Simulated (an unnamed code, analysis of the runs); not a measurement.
# Scatterers in a linear Pt chain, part 4 of 6

Which defect blocks the current most, and in which spin?

unnamed code; DFT PBE, plane waves, PAW; relaxation of a chain's period (the session's first sound run).

So far, transmission at the energy nearest the Fermi level, one spin: step 5 (transmission between the leads, 15 atoms, defect HH set …) 1.01.

### Step 7. Relaxing the junction, 17 atoms, defect CCCC set into the chain

This step: DFT PBE, plane waves, PAW; relaxation of a junction in a chain, ends held (unnamed code).

System of this step: linear Pt chain, CCCC set into the chain. The cell holds 17 atoms: 13 Pt and 4 C. Its edges and angles: a = 7.500 Å, b = 7.500 Å, c = 35.878 Å, α = 90.0°, β = 90.0°, γ = 90.0°. Regions: held atoms, 7 atoms (7 Pt); free atoms, 10 atoms (6 Pt and 4 C). Vacuum lies along a and b. The structure's axis is c.

10 atoms at the defect are free to relax, while 7 stay where the perfect chain has them, so that the ends still repeat as a lead.

Input file input.yaml:

```yaml
crystal:
  lattice:
    - [7.5, 0.0, 0.0]
    - [0.0, 7.5, 0.0]
    - [0.0, 0.0, 35.8781104026]
  atoms:
    - { symbol: Pt, position: [0.5, 0.5, 0.0] }
    - { symbol: Pt, position: [0.5, 0.5, 0.065541807] }
    - { symbol: Pt, position: [0.5, 0.5, 0.131083614] }
    - { symbol: Pt, position: [0.5, 0.5, 0.196625421] }
    - { symbol: Pt, position: [0.5, 0.5, 0.262167228] }
    - { symbol: Pt, position: [0.5, 0.5, 0.327709035] }
    - { symbol: Pt, position: [0.5, 0.5, 0.393250842] }
    - { symbol: Pt, position: [0.5, 0.5, 0.606749158] }
    - { symbol: Pt, position: [0.5, 0.5, 0.672290965] }
    - { symbol: Pt, position: [0.5, 0.5, 0.737832772] }
    - { symbol: Pt, position: [0.5, 0.5, 0.803374579] }
    - { symbol: Pt, position: [0.5, 0.5, 0.868916386] }
    - { symbol: Pt, position: [0.5, 0.5, 0.934458193] }
    - { symbol: C, position: [0.5, 0.5, 0.449385347] }
    - { symbol: C, position: [0.5, 0.5, 0.484782975] }
    - { symbol: C, position: [0.5, 0.5, 0.520180603] }
    - { symbol: C, position: [0.5, 0.5, 0.555578231] }
kpoints:
  mp_grid: { grid: [1, 1, 2] }
scf:
  occupations: { method: fermi_dirac, width: 0.05 }
hamiltonian:
  xc: pbe
relax:
  constraints: [{ sites: [0, 1, 2, 3, 10, 11, 12] }]
  f_tol: 0.03
  max_steps: 40
```

The run is started by

```console
dft run input.yaml --threads 4 --pin off --max-ram 8192MiB --backend cpu --events-out ev --progress --plain --runs-dir out
```

Numbers of over 12 decimals in the logs are rounded to 6 here.

Log:

```text
[...]
Crystal: 17 atoms, lattice volume = 2018.144 Å³
Basis set: ecut = 420 eV, 39455 PW (Γ), exchange–correlation on 108×108×480 points (8 copies of the dense FFT grid, shifted against one another)
Bands: 150, of which v1, the nominal top of the filled ones, is band 125 counted from 1 (124 counted from 0)
Symmetry: 8 space group operations
[...]
k-points: 2
[...]
SCF iter   1: F=—  HF=-163763.891097 eV  |F-HF|=—  |Δ(HF+E_count)|=         —  Δρ=7.30e-3  dr2=1.74e0  ethr=1.77e-3  ⟨swp⟩=6.5  Hψ=1161  notcnv=0  defer=2
[...]
SCF iter   8: F=-163763.868732 eV  HF=-163763.868742 eV  |F-HF|=9.78e-6  |Δ(HF+E_count)|=   4.38e-6  Δρ=1.51e-5  dr2=1.10e-5  ethr=9.00e-9  ⟨swp⟩=4.0  Hψ=930  notcnv=0
SCF 1 converged in 8 iterations: F = -163763.868732 eV  dr2 = 1.10e-5
[...]
relax step   1: F+E_penalty+E_count = -163763.86873225 eV  Δ(F+E_penalty+E_count) = +0.000e0 eV  max|allowed force component| = 2.950e0 eV/Å  Δτ_max = 0.0000 Å  (8 SCF iters, dr2 threshold 2.25e-5 eV, accepted)
[...]
SCF iter   7: F=-163764.200165 eV  HF=-163764.200193 eV  |F-HF|=2.74e-5  |Δ(HF+E_count)|=   2.95e-6  Δρ=2.53e-5  dr2=3.37e-5  ethr=4.00e-8  ⟨swp⟩=3.0  Hψ=1065  notcnv=0
SCF 2 converged in 7 iterations: F = -163764.200165 eV  dr2 = 3.37e-5
[...]
relax step   2: F+E_penalty+E_count = -163764.20016515 eV  Δ(F+E_penalty+E_count) = -3.314e-1 eV  max|allowed force component| = 1.503e0 eV/Å  Δτ_max = 0.1074 Å  (7 SCF iters, dr2 threshold 1.00e-4 eV, accepted)
SCF iter   1: F=—  HF=-163764.267707 eV  |F-HF|=—  |Δ(HF+E_count)|=         —  Δρ=3.12e-3  dr2=3.99e-1  ethr=3.61e-4  ⟨swp⟩=3.0  Hψ=546  notcnv=0  defer=21
[...]
SCF iter   6: F=-163764.234412 eV  HF=-163764.234444 eV  |F-HF|=3.24e-5  |Δ(HF+E_count)|=   1.95e-5  Δρ=2.99e-5  dr2=4.36e-5  ethr=4.00e-8  ⟨swp⟩=3.0  Hψ=1102  notcnv=0
SCF 3 converged in 6 iterations: F = -163764.234412 eV  dr2 = 4.36e-5
[...]
relax step   3: F+E_penalty+E_count = -163764.23441193 eV  Δ(F+E_penalty+E_count) = -3.425e-2 eV  max|allowed force component| = 7.735e-1 eV/Å  Δτ_max = 0.0562 Å  (6 SCF iters, dr2 threshold 1.00e-4 eV, accepted)
[...]
relax step   4: F+E_penalty+E_count = -163764.23523142 eV  Δ(F+E_penalty+E_count) = -8.195e-4 eV  max|allowed force component| = 4.110e-1 eV/Å  Δτ_max = 0.0240 Å  (6 SCF iters, dr2 threshold 1.00e-4 eV, accepted)
[...]
relax step   5: F+E_penalty+E_count = -163764.24022434 eV  Δ(F+E_penalty+E_count) = -4.993e-3 eV  max|allowed force component| = 8.822e-3 eV/Å  Δτ_max = 0.0158 Å  (6 SCF iters, dr2 threshold 4.47e-5 eV, accepted)
[...]
SCF iter   4: F=-163764.240230 eV  HF=-163764.240230 eV  |F-HF|=3.61e-8  |Δ(HF+E_count)|=   3.44e-7  Δρ=1.14e-6  dr2=5.79e-8  ethr=4.00e-11  ⟨swp⟩=4.0  Hψ=1130  notcnv=0
SCF 6 converged in 4 iterations: F = -163764.240230 eV  dr2 = 5.79e-8
relax step   6: F+E_penalty+E_count = -163764.24022975 eV  Δ(F+E_penalty+E_count) = -5.409e-6 eV  max|allowed force component| = 8.441e-3 eV/Å  Δτ_max = 0.0000 Å  (4 SCF iters, accepted)
SCF converged after 4 iterations
Free energy (F): -163764.240230 eV
[...]
Internal energy: -163764.060726 eV  (E = F + TS)
E sigma→0 (E₀):  -163764.150478 eV
Entropy (-TS):   -0.179503 eV (-10.559 meV/atom)
Fermi energy:    -3.117301 eV
[...]
--- Forces (eV/Å), atoms counted from 1 ---
  atom   1  Pt    -0.00000000     0.00000000     0.00037967
  atom   2  Pt     0.00000000     0.00000000     0.14691158
  atom   3  Pt    -0.00000000     0.00000000     0.08800719
  atom   4  Pt     0.00000000     0.00000000    -0.06156048
  atom   5  Pt     0.00000000     0.00000000    -0.00530134
  atom   6  Pt     0.00000000     0.00000000     0.00609150
  atom   7  Pt     0.00000000     0.00000000    -0.00844083
  atom   8  Pt    -0.00000000     0.00000000    -0.00401978
  atom   9  Pt     0.00000000     0.00000000    -0.00672235
  atom  10  Pt    -0.00000000     0.00000000     0.00336972
  atom  11  Pt    -0.00000000     0.00000000     0.07117567
  atom  12  Pt     0.00000000     0.00000000    -0.08779019
  atom  13  Pt     0.00000000     0.00000000    -0.14648308
  atom  14  C     -0.00000000     0.00000000     0.00533991
  atom  15  C     -0.00000000     0.00000000    -0.00349240
  atom  16  C      0.00000000     0.00000000     0.00641852
  atom  17  C      0.00000000     0.00000000    -0.00391322
  max |Σ_I F_I| component: 2.99e-5 eV/Å
--- Relaxed structure (6 steps of the walk, 6 accepted, 0 SCFs on fresh bases) ---
  F+E_penalty+E_count = -163764.24022975 eV   max|allowed force component| = 8.441e-3 eV/Å
  atoms:
    - { symbol: Pt, position: [0.5, 0.5, 0.0] }
    - { symbol: Pt, position: [0.5, 0.5, 0.065542] }
    - { symbol: Pt, position: [0.5, 0.5, 0.131084] }
    - { symbol: Pt, position: [0.5, 0.5, 0.196625421] }
    - { symbol: Pt, position: [0.5, 0.5, 0.262089] }
    - { symbol: Pt, position: [0.5, 0.5, 0.328365] }
    - { symbol: Pt, position: [0.5, 0.5, 0.395368] }
    - { symbol: Pt, position: [0.5, 0.5, 0.604688] }
    - { symbol: Pt, position: [0.5, 0.5, 0.671672] }
    - { symbol: Pt, position: [0.5, 0.5, 0.737930] }
    - { symbol: Pt, position: [0.5, 0.5, 0.803375] }
    - { symbol: Pt, position: [0.5, 0.5, 0.868916386] }
    - { symbol: Pt, position: [0.5, 0.5, 0.934458193] }
    - { symbol: C, position: [0.5, 0.5, 0.446114] }
    - { symbol: C, position: [0.5, 0.5, 0.482006] }
    - { symbol: C, position: [0.5, 0.5, 0.518042] }
    - { symbol: C, position: [0.5, 0.5, 0.553935] }
```

Elapsed: 18 s, on 4 threads of AMD EPYC 9R45, shared host; peak memory 2.9 GiB.

The steps of the relaxation:

| step | energy less that of the first step (eV) | largest force component (eV/Å) |
| --- | --- | --- |
| 1 | 0.0000 | 2.9504 |
| 2 | -0.3314 | 1.5033 |
| 3 | -0.3657 | 0.7735 |
| 4 | -0.3665 | 0.4110 |
| 5 | -0.3715 | 0.0088 |
| 6 | -0.3715 | 0.0084 |

The run keeps the 8 symmetry operations that it works with, so distortions that break them were not tested.

The atoms that moved most (Å):

| atom | dx | dy | dz | length |
| --- | --- | --- | --- | --- |
| C14 | 0.000 | 0.000 | -0.117 | 0.117 |
| C15 | 0.000 | 0.000 | -0.100 | 0.100 |
| C16 | 0.000 | 0.000 | -0.077 | 0.077 |
| Pt7 | 0.000 | 0.000 | 0.076 | 0.076 |
| Pt8 | 0.000 | 0.000 | -0.074 | 0.074 |
| C17 | 0.000 | 0.000 | -0.059 | 0.059 |
| Pt6 | 0.000 | 0.000 | 0.024 | 0.024 |
| Pt9 | 0.000 | 0.000 | -0.022 | 0.022 |

The relaxed structure:

```cif
data_structure
_symmetry_space_group_name_H-M 'P 1'
_symmetry_Int_Tables_number 1
_cell_length_a 7.5000
_cell_length_b 7.5000
_cell_length_c 35.8781
_cell_angle_alpha 90.000
_cell_angle_beta 90.000
_cell_angle_gamma 90.000
_cell_volume 2018.14
loop_
_atom_site_label
_atom_site_type_symbol
_atom_site_fract_x
_atom_site_fract_y
_atom_site_fract_z
_atom_site_occupancy
Pt1 Pt 0.50000 0.50000 0.00000 1
Pt2 Pt 0.50000 0.50000 0.06554 1
Pt3 Pt 0.50000 0.50000 0.13108 1
Pt4 Pt 0.50000 0.50000 0.19663 1
Pt5 Pt 0.50000 0.50000 0.26209 1
Pt6 Pt 0.50000 0.50000 0.32836 1
Pt7 Pt 0.50000 0.50000 0.39537 1
Pt8 Pt 0.50000 0.50000 0.60469 1
Pt9 Pt 0.50000 0.50000 0.67167 1
Pt10 Pt 0.50000 0.50000 0.73793 1
Pt11 Pt 0.50000 0.50000 0.80337 1
Pt12 Pt 0.50000 0.50000 0.86892 1
Pt13 Pt 0.50000 0.50000 0.93446 1
C14 C 0.50000 0.50000 0.44611 1
C15 C 0.50000 0.50000 0.48201 1
C16 C 0.50000 0.50000 0.51804 1
C17 C 0.50000 0.50000 0.55394 1
```

This step gave:

```
energy at zero smearing : -163764.1505 eV
```

The largest force component on a free atom ends at 0.008 eV/Å, under the limit of 0.03. The first C ends nearest to C at 1.29 Å and Pt at 1.82 Å.

### Step 8. The open system, 17 atoms, defect CCCC set into the chain

This step: DFT PBE, plane waves, PAW; transmission of a junction in a chain (unnamed code).

The transmission is computed for this geometry in the same way.

Input file input.yaml:

```yaml
crystal:
  lattice:
    - [7.5, 0.0, 0.0]
    - [0.0, 7.5, 0.0]
    - [0.0, 0.0, 35.8781104026]
  atoms:
    - { symbol: Pt, position: [0.5, 0.5, 0.0] }
    - { symbol: Pt, position: [0.5, 0.5, 0.065541807] }
    - { symbol: Pt, position: [0.5, 0.5, 0.131083614] }
    - { symbol: Pt, position: [0.5, 0.5, 0.196625421] }
    - { symbol: Pt, position: [0.5, 0.5, 0.262088672] }
    - { symbol: Pt, position: [0.5, 0.5, 0.3283646395] }
    - { symbol: Pt, position: [0.5, 0.5, 0.3953682336] }
    - { symbol: Pt, position: [0.5, 0.5, 0.6046879063] }
    - { symbol: Pt, position: [0.5, 0.5, 0.6716721858] }
    - { symbol: Pt, position: [0.5, 0.5, 0.7379297575] }
    - { symbol: Pt, position: [0.5, 0.5, 0.803374579] }
    - { symbol: Pt, position: [0.5, 0.5, 0.868916386] }
    - { symbol: Pt, position: [0.5, 0.5, 0.934458193] }
    - { symbol: C, position: [0.5, 0.5, 0.4461140959] }
    - { symbol: C, position: [0.5, 0.5, 0.4820060515] }
    - { symbol: C, position: [0.5, 0.5, 0.5180422474] }
    - { symbol: C, position: [0.5, 0.5, 0.5539351346] }
kpoints:
  mp_grid: { grid: [1, 1, 4] }
scf:
  occupations: { method: fermi_dirac, width: 0.05 }
hamiltonian:
  xc: pbe
output:
  transmission:
    e_range: [-2, 2]
    de: 0.035
    kmesh: [1, 1]
    reduced_basis: true
    leads: [[12, 0]]
  dos: { projected: true, e_range: [-4, 3] }
  write_potential: true
  write_density: true
  volumetric_format: npy
```

Log:

```text
[...]
Crystal: 17 atoms, lattice volume = 2018.144 Å³
Basis set: ecut = 420 eV, 39455 PW (Γ)
Bands: 150, of which v1, the nominal top of the filled ones, is band 125 counted from 1 (124 counted from 0)
Symmetry: 8 space group operations
[...]
k-points: 3 of 4 (time reversal used)
[...]
SCF iter   1: F=—  HF=-163764.279611 eV  |F-HF|=—  |Δ(HF+E_count)|=         —  Δρ=6.71e-3  dr2=1.06e0  ethr=1.77e-3  ⟨swp⟩=6.3  Hψ=1732  notcnv=0  defer=3
[...]
SCF iter  11: F=-163764.253315 eV  HF=-163764.253315 eV  |F-HF|=1.32e-8  |Δ(HF+E_count)|=   7.11e-8  Δρ=8.04e-7  dr2=4.29e-8  ethr=4.00e-11  ⟨swp⟩=12.3  Hψ=1446  notcnv=0
SCF 1 converged in 11 iterations: F = -163764.253315 eV  dr2 = 4.29e-8
[...]
transmission: 45 of 270 steps passed
transmission: 90 of 270 steps passed
[...]
transmission: 270 of 270 steps passed
[...]
SCF converged after 11 iterations
Free energy (F): -163764.253315 eV
[...]
Internal energy: -163764.084191 eV  (E = F + TS)
E sigma→0 (E₀):  -163764.168753 eV
Entropy (-TS):   -0.169124 eV (-9.948 meV/atom)
Fermi energy:    -3.097700 eV
[...]
--- Band table (eV) ---
  k-point 0: bands = [... 121 lower, -3.5792, -3.3957, -3.3816, -3.0702, -2.9927, -2.8157, -2.7672, -2.7672, ... 21 higher]
  k-point 1: bands = [... 121 lower, -3.4707, -3.3995, -3.3753, -3.0763, -2.9927, -2.9824, -2.9824, -2.8162, ... 21 higher]
  k-point 2: bands = [... 121 lower, -3.3705, -3.2615, -3.2615, -3.1851, -3.1851, -3.0823, -2.9927, -2.8165, ... 21 higher]
--- Transmission ---
  basis      : 497 plane waves across, 45 finite elements along
  points     : 1, standing for a mesh of 1 x 1
[...]
filled         : 43.2 meV under the level at which it is neutral
    channels       : 4.000000e0 a spin
[...]
junction   : crystal 0 to crystal 0, 0.48 to 34.00 Å
    transmission   : 1.955447e0 a spin
[...]
conductance    : 2.6926e14 S/m² at 300 K (2.6927e14 on every other energy)
[...]
resistance     : 1.8990e-3 Ω µm² beyond half of each lead's own
```

Wall time 26 s (4 threads); peak memory 3.4 GiB; 94 s of CPU time.

This step gave:

```
energy at zero smearing                                      : -163764.1688 eV
transmission at the energy nearest the Fermi level, one spin : 1.955
step of the lead's Hamiltonian                               : 85.5 meV
conductance of the junction                                  : 1.955 G₀
```

Transmission, one spin against energy, zero at the Fermi level:

energy (eV), transmission, one spin and a bar:
```
   -2.000       1.63 ########################
   -1.895       1.59 ########################
   -1.790       1.57 #######################
   -1.685       1.56 #######################
   -1.615       1.56 #######################
   -1.510       1.58 ########################
   -1.405       1.60 ########################
   -1.300       1.62 ########################
   -1.195       1.63 ########################
   -1.090       1.63 ########################
   -0.985       1.61 ########################
   -0.915       1.59 ########################
   -0.810       1.57 #######################
   -0.705       1.55 #######################
   -0.600       1.56 #######################
   -0.495       1.60 ########################
   -0.390       1.66 #########################
   -0.285       1.75 ##########################
   -0.215       1.82 ###########################
   -0.110       1.90 ############################
   -0.005       1.96 #############################
    0.100       1.98 ##############################
    0.205       2.00 ##############################
    0.310       2.00 ##############################
    0.415       2.00 ##############################
    0.485       2.00 ##############################
    0.590       1.94 #############################
    0.695       1.56 #######################
    0.800       0.68 ##########
    0.905       0.09 #
    1.010       0.00 
    1.115       0.00 
    1.185       0.00 
    1.290       0.00 
    1.395       0.00 
    1.500       0.00 
    1.605       0.00 
    1.710       0.00 
    1.815       0.00 
    1.885       0.00
```

The open channels of the lead, one spin by energy, zero at the Fermi level:

| energy (eV) | open channels of the lead, one spin |
| --- | --- |
| -2.00 | 3 |
| -1.90 | 3 |
| -1.79 | 3 |
| -1.69 | 4 |
| -1.58 | 4 |
| -1.48 | 6 |
| -1.37 | 6 |
| -1.23 | 6 |
| -1.12 | 6 |
| -1.02 | 6 |
| -0.92 | 6 |
| -0.81 | 6 |
| -0.70 | 6 |
| -0.60 | 6 |
| -0.49 | 6 |
| -0.39 | 4 |
| -0.28 | 4 |
| -0.18 | 4 |
| -0.07 | 4 |
| -0.01 | 4 |
| 0.07 | 4 |
| 0.17 | 4 |
| 0.28 | 4 |
| 0.38 | 4 |
| 0.48 | 3 |
| 0.59 | 3 |
| 0.69 | 3 |
| 0.80 | 3 |
| 0.91 | 3 |
| 1.01 | 1 |
| 1.11 | 1 |
| 1.22 | 1 |
| 1.36 | 1 |
| 1.47 | 1 |
| 1.57 | 1 |
| 1.68 | 1 |
| 1.78 | 1 |
| 1.89 | 1 |
| 1.99 | 1 |

Projected DOS an atom over height of the atomic layer and energy from the Fermi level.  broadened by a Gaussian of 0.15 eV, since few k-points sample the long cell.

Ten even steps from '0' (0.01 states/eV) to '9' (6.03 states/eV), each cell a mean:
```
10000000000000000
00000000000000000
11111000000001111
12112110000112112
22223210000123222
22222220000222222
31222320000232221
63355640000465533
76576790000976756
56656590000956566
56656880000886566
67768940000498677
67866410000146687
33332210000122333
11111110000111111
10101010000101010
11111110000111111
12121210000121212
11111110000111111
11111120000211111
21112220000222111
21343310000133431
```
Columns: height of the atomic layer (Å) from 0 to 33.5 (not evenly spaced); rows upwards: energy from the Fermi level (eV) from -3.98 to 1.47.

The conductance is 1.95 G₀, with 4 channels a spin open in the lead. The lead's Hamiltonian steps by 85.5 meV, which the program calls too much for a lead.

### Step 9. Landauer integrals, 17 atoms

This step: Landauer integrals over the computed T(E), interpolated linearly between its energies (analysis of the runs above).

This step gave:

```
conductance at 300 K, interpolated from T(E) : 1.954 G₀
thermopower at 300 K                         : -1.476 μV/K
Lorenz number over L0                        : 0.9952
```

T(E) held rigid; rough near sharp steps of T(E). Table of conductance at 300 K by shift of the leads' level:

| shift of the leads' level (eV) | conductance at 300 K (G₀) |
| --- | --- |
| -1.65 | 1.56 |
| -1.60 | 1.57 |
| -1.50 | 1.58 |
| -1.45 | 1.59 |
| -1.35 | 1.61 |
| -1.30 | 1.62 |
| -1.20 | 1.63 |
| -1.15 | 1.63 |
| -1.10 | 1.63 |
| -1.00 | 1.61 |
| -0.95 | 1.60 |
| -0.85 | 1.58 |
| -0.80 | 1.57 |
| -0.70 | 1.55 |
| -0.65 | 1.56 |
| -0.60 | 1.56 |
| -0.50 | 1.60 |
| -0.45 | 1.63 |
| -0.35 | 1.70 |
| -0.30 | 1.74 |
| -0.20 | 1.83 |
| -0.15 | 1.87 |
| -0.05 | 1.93 |
| 0.00 | 1.95 |
| 0.05 | 1.97 |
| 0.15 | 1.99 |
| 0.20 | 2.00 |
| 0.30 | 2.00 |
| 0.35 | 2.00 |
| 0.45 | 2.00 |
| 0.50 | 1.99 |
| 0.55 | 1.96 |
| 0.65 | 1.73 |
| 0.70 | 1.47 |
| 0.80 | 0.715 |
| 0.85 | 0.383 |
| 0.95 | 0.0449 |
| 1.00 | 0.00918 |

T(E) held rigid; rough near sharp steps of T(E). Table of thermopower at 300 K by shift of the leads' level:

| shift of the leads' level (eV) | thermopower at 300 K (μV/K) |
| --- | --- |
| -1.65 | -0.281 |
| -1.55 | -0.785 |
| -1.45 | -0.958 |
| -1.40 | -0.915 |
| -1.30 | -0.613 |
| -1.20 | -0.106 |
| -1.10 | 0.465 |
| -1.00 | 0.929 |
| -0.90 | 1.10 |
| -0.85 | 1.03 |
| -0.75 | 0.531 |
| -0.65 | -0.412 |
| -0.55 | -1.62 |
| -0.45 | -2.77 |
| -0.35 | -3.51 |
| -0.30 | -3.64 |
| -0.20 | -3.33 |
| -0.10 | -2.47 |
| 0.00 | -1.48 |
| 0.10 | -0.730 |
| 0.20 | -0.299 |
| 0.25 | -0.167 |
| 0.35 | -0.0271 |
| 0.45 | 0.445 |
| 0.55 | 3.82 |
| 0.65 | 17.5 |
| 0.75 | 50.1 |
| 0.80 | 74.4 |
| 0.90 | 156 |
| 1.00 | 336 |

The two levels move by half the bias each and T(E) is held rigid. Table of current from the zero-bias T(E) by bias:

| bias (V) | current from the zero-bias T(E) (μA) |
| --- | --- |
| 0.000 | 0 |
| 0.100 | 15.1 |
| 0.200 | 30.2 |
| 0.300 | 45.2 |
| 0.400 | 60.1 |
| 0.500 | 74.9 |
| 0.600 | 89.4 |
| 0.700 | 104 |
| 0.800 | 118 |
| 0.900 | 132 |
| 1.000 | 146 |
| 1.100 | 160 |
| 1.200 | 174 |
| 1.300 | 187 |
| 1.400 | 199 |
| 1.500 | 210 |
| 1.600 | 220 |
| 1.700 | 228 |
| 1.800 | 235 |
| 1.900 | 241 |
| 2.000 | 248 |

The thermopower is -1.48 μV/K. The Lorenz ratio is 1.00, where the Wiedemann-Franz law gives 1. Moving the level by up to 0.1 eV either way gives -2.5 to -0.73 μV/K.

(Continued in part 5 of 6.)

[Logs are printed without paths, hosts, clocks, repeated set-up lines and the standing remarks that a program may print on its own settings, such as how far it seeks lower states.]

[Hosts, paths, dates, database ids (printed as entryN), source tags and the programs' standing remarks are cut or masked in the printed files.]
